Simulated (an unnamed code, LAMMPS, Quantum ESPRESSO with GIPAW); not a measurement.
# Si7B4K2Li2O22: predicting 7Li parameters site by site

The model is a borosilicate glass of 37 atoms, Si7B4K2Li2O22, relaxed by DFT.

| atom | surroundings | mean bond (Å) |
| --- | --- | --- |
| Li14 | Li[4] | 1.981 |
| Li15 | Li[4] | 2.048 |

Q: Estimate the NMR parameters of these atoms (PBE; GIPAW shieldings, PAW field gradients).

Reference lines, from the same functional and files: 7Li: δ = (88.02 − σ), zero at aqueous Li+, fitted to 7 measured sites in Li2CO3, Li2O, Li2S, Li2Si2O5, Li3PO4, LiF and SrLi2SiO4, with a scatter of 0.56 ppm (standard error over the points kept). Those crystals were relaxed in atoms and cell by the unnamed code on the PAW set used for this model (soft_1). The σ that goes into the line is σ_iso plus the shape term of a spherical sample, 7.6 ppm here.

σ_iso holds no macroscopic shape term. C_Q is for 7Li.

| atom | σ_iso (ppm) | span (ppm) | δ_iso (ppm) | C_Q (MHz) | η_Q |
| --- | --- | --- | --- | --- | --- |
| Li14 | 80.92 | 8.5 | -0.47 | -0.050 | 0.95 |
| Li15 | 80.60 | 11.6 | -0.15 | -0.263 | 0.99 |

A cell this small, quenched at 100 K/ps, samples local units but gives no reliable shares of them. Strain and the lack of motion tend to raise the couplings of tetrahedral and modifier sites above measured ones. The response used a single k-point, (¼, ¼, ¼). In tests on three oxide cells of about 25 atoms that left errors of 1 to 3.5 ppm on Si and Al, under 1 ppm on B, Li and H and 5 to 12 ppm on O (r.m.s., against a shifted 2×2×2 mesh); other nuclei were not tested. Spans missed by up to 10 ppm on Si and Al and by tens of ppm on O, so none are given for anions. The reference line of 7Li has a scatter of 0.56 ppm.

Wall times in the study that this comes from, which may hold more runs than are used here (PBE, K2Li2Si7B4O22, 37 atoms), on shared hosts:

| program | run | k-mesh | cutoff | hardware | wall time |
| --- | --- | --- | --- | --- | --- |
| unnamed code | SCF and fields at the nuclei | 2×2×2 | 420 eV | 4 threads of Arm Neoverse V1 | 22 s |

Each time is that of one step. Some steps read the files of earlier runs, which need not all be listed here.

[Hosts, paths, dates, database ids (printed as entryN), source tags and the programs' standing remarks are cut or masked in the printed files.]

[Where a shifted k mesh is named, it is that of the shielding runs; field gradients and relaxations by the unnamed code can have run on the unshifted mesh.]

[This study's Quantum ESPRESSO runs used a patched development version (8.0dev).]
